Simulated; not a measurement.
**SiPb (model cell, started as NiAs type): phonon inputs changed**

Aim: a phonon run on SiPb (model cell, started as NiAs type) at the usual settings, then tests of other inputs against it.

Calculated with an electronic-structure code; DFT PBEsol, scalar-relativistic, plane waves, PAW.

Most raw output is cut from this account.

The structure was built from a prototype and need not be the compound's stable phase.

### Step 1. Set-up

It takes space group P6_3/mmc (No. 194, hexagonal). The conventional cell has a = 3.885 Å, b = 3.885 Å, c = 7.425 Å, α = 90.00°, β = 90.00°, γ = 120.00°. Nearest to Pb lie 6 Si at 2.91 Å. Si has 6 Pb at 2.91 Å nearest. Farther neighbours are not listed.

### Step 2. Modes at Γ

The cell comes from relaxations at this level that are not shown. The zone centre comes first: it holds the modes that light can see, as far as symmetry allows. No field response is asked, since the mesh shows no gap.

File input.yaml:

```yaml
crystal:
  lattice:
    - [3.8849729732, 0.0, 0.0]
    - [-1.9424864866, 3.3644852878, 0.0]
    - [0.0, 0.0, 7.425418006]
  atoms:
    - { symbol: Pb, position: [0.0, 0.0, 0.0] }
    - { symbol: Pb, position: [0.0, 0.0, 0.5] }
    - { symbol: Si, position: [0.3333333333, 0.6666666667, 0.25] }
    - { symbol: Si, position: [0.6666666667, 0.3333333333, 0.75] }
kpoints:
  mp_grid: { grid: [12, 12, 6] }
hamiltonian:
  xc: pbesol
scf:
  occupations: { method: methfessel_paxton, width: 0.15 }
output:
  eigenvalues: true
phonons:
  method: dfpt
```

Started as:

```console
dft run input.yaml --threads 4 --pin off --max-ram 7168MiB --backend cpu --events-out ev --progress --plain --runs-dir out
```

The job ended after 74 s (4 threads of Arm Neoverse V1, shared host; peak memory 2 GiB; 4.6 min of CPU time).

Numbers from this step:

* volume per atom: 24.26 Å³
* gap on the k-mesh: 0 eV
* sum-rule residual before enforcement: 4.24e-5 eV/Å²
* point group: 6/mmm
* highest optical mode at the zone centre (no LO-TO term): 196.3 cm⁻¹
* lowest optical zone-centre mode: 54.31 cm⁻¹

Patterns of degenerate modes are one choice out of their space. The modes at Γ (shares of kinetic energy by element, %):

```
mode  frequency (cm⁻¹)  symmetry  Pb %  Si %
   1               0.0  acoustic    88    12
   2               0.0  acoustic    88    12
   3               0.0  acoustic    88    12
   4              54.3       E2u   100     0
   5              54.3       E2u   100     0
   6              80.8       B2u   100     0
   7             163.5       E2g     0   100
   8             163.5       E2g     0   100
   9             172.3       E1u    12    88
  10             172.3       E1u    12    88
  11             187.4       B1g     0   100
  12             196.3       A2u    12    88
```

Displacements in mode 4 (54.3 cm⁻¹), the largest set to 1:
```
Pb1 -0.35  1.00  0.00
Pb2  0.35 -1.00  0.00
Si3  0.00  0.00  0.00
Si4  0.00  0.00  0.00
```

Displacements in mode 6 (80.8 cm⁻¹), the largest set to 1:
```
Pb1  0.00  0.00  1.00
Pb2  0.00  0.00 -1.00
Si3  0.00  0.00  0.00
Si4  0.00  0.00  0.00
```

Before it was imposed, the acoustic sum rule was missed by 4.2e-5 eV/Å². Small misses are needed for a sound result but don't prove that mesh and cutoff are converged. The lowest optical mode is real, 54.3 cm⁻¹.

### Step 3. Phonons on a q mesh

The mesh has a single point along some directions, so zone-edge points there are not solved. Linear response on a 2×2×1 q mesh gives force constants as far as a supercell of that size would.

Changes to input.yaml since step 2:

```diff
@@ -20 +20,9 @@
   method: dfpt
+  qmesh: [2, 2, 1]
+  temperatures: { t_max: 1000, t_step: 50 }
+  qpath:
+    path:
+      - [[0.0, 0.0, 0.0], [0.5, 0.0, 0.0], [0.33333333, 0.33333333, 0.0], [0.0, 0.0, 0.0], [0.0, 0.0, 0.5], [0.5, 0.0, 0.5], [0.33333333, 0.33333333, 0.5], [0.0, 0.0, 0.5]]
+      - [[0.5, 0.0, 0.5], [0.5, 0.0, 0.0]]
+      - [[0.33333333, 0.33333333, 0.5], [0.33333333, 0.33333333, 0.0]]
+    npoints: 10
```

Elapsed: 2.1 min, on 4 threads; peak memory 1.5 GiB; 8.1 min of CPU time.

This step gave:

```yaml
sum_rule_residual_before_enforcement: 4.87e-5 eV/Å²
lowest_mode_on_the_q_mesh_acoustic_modes_at_gamma_apart: 17.85 cm⁻¹
highest_frequency_at_a_solved_wavevector_no_lo_to_term_at_gamma: 218.3 cm⁻¹
```

Frequencies (cm⁻¹) solved at each irreducible wavevector; negative means imaginary. Frequencies by wavevector, by row:

```
q in reciprocal lattice units  star  mode 1  mode 2  mode 3  mode 4  mode 10  mode 11  mode 12
                        0 0 0     1       0       0       0    54.3    172.3    187.4    196.3
                     0 -0.5 0     3    17.9    25.1    37.2      68    178.7    184.6    218.3
```

Symmetry leaves 2 wavevectors to solve. The lowest mode among them, the acoustic zeros apart, lies at q = (0, -0.5, 0) and is real, 17.9 cm⁻¹.

### Step 4. Test: finite displacements in a 5×5×5 supercell

The change under test: finite displacements in a 5×5×5 supercell. Against the base run the input also has a cap on SCF iterations.

Changes to input.yaml since step 3:

```diff
@@ -16,2 +16,3 @@
   occupations: { method: methfessel_paxton, width: 0.15 }
+  max_iter: 60
 output:
@@ -19,4 +20,4 @@
 phonons:
-  method: dfpt
-  qmesh: [2, 2, 1]
+  method: fd
+  supercell: [5, 5, 5]
   temperatures: { t_max: 1000, t_step: 50 }
```

Elapsed: 0.01 s, on 4 threads; peak memory 0.14 GiB.

The input was rejected at the start.

The program's message: “Error: 3 input errors — fix all and re-run
  1. invalid value for `phonons.supercell`: axis 0: the count 5 must divide kpoints.mp_grid.grid dimension 12 — the displaced supercells solve the k-mesh fol …”

The fault put into the input: a supercell that doesn't divide the k mesh.

### Step 5. Test: Fermi-Dirac smearing 0.25 eV

The change under test: Fermi-Dirac smearing 0.25 eV. Smearing changes how the states near the Fermi level or the gap screen a displacement.

Changes to input.yaml since step 4:

```diff
@@ -15,4 +15,3 @@
 scf:
-  occupations: { method: methfessel_paxton, width: 0.15 }
-  max_iter: 60
+  occupations: { method: fermi_dirac, width: 0.25 }
 output:
@@ -20,4 +19,4 @@
 phonons:
-  method: fd
-  supercell: [5, 5, 5]
+  method: dfpt
+  qmesh: [2, 2, 1]
   temperatures: { t_max: 1000, t_step: 50 }
```

Run time: 68 s. Hardware: 4 threads; peak memory 1.6 GiB.

The run was cut off at the time limit after its SCF cycle had converged; no result of it is taken.

The program's message: “Warning: RAYON”

### Step 6. Test: Gaussian smearing 0.01 eV

The change under test: Gaussian smearing 0.01 eV. Smearing changes how the states near the Fermi level or the gap screen a displacement.

Changes to input.yaml since step 5:

```diff
@@ -15,3 +15,3 @@
 scf:
-  occupations: { method: fermi_dirac, width: 0.25 }
+  occupations: { method: gaussian, width: 0.01 }
 output:
```

Elapsed: 68 s, on 4 threads; peak memory 1.5 GiB.

The run was cut off at the time limit after its SCF cycle had converged; no result of it is taken.

The program's message: “Warning: RAYON”

### Step 7. Summary of results

- highest optical mode at the zone centre (no LO-TO term), base: 196 cm⁻¹
- lowest optical zone-centre mode, base: 54.3 cm⁻¹

In words: With finite displacements in a 5×5×5 supercell the run was refused at the start: a supercell that doesn't divide the k mesh. With Fermi-Dirac smearing 0.25 eV the run was stopped at its time limit after 68 s, which says nothing on the setting. With Gaussian smearing 0.01 eV the run was stopped at its time limit after 68 s, which says nothing on the setting. The q mesh is too sparse to interpolate, so only the solved wavevectors are given. With no gap, or one that is small against the smearing, the frequencies hang on the k mesh and the smearing, most of all near Kohn anomalies. Spin-orbit coupling is left out, which can matter for the heavy elements here. The starting cell was built on a prototype and not taken from a measurement, so the phase need not exist. These are harmonic frequencies at zero temperature: anharmonic shifts, linewidths and thermal expansion are left out.

[Logs are printed without paths, hosts, clocks, repeated set-up lines and the standing remarks that a program may print on its own settings, such as how far it seeks lower states.]

[Hosts, paths, dates, database ids (printed as entryN), source tags and the programs' standing remarks are cut or masked in the printed files.]
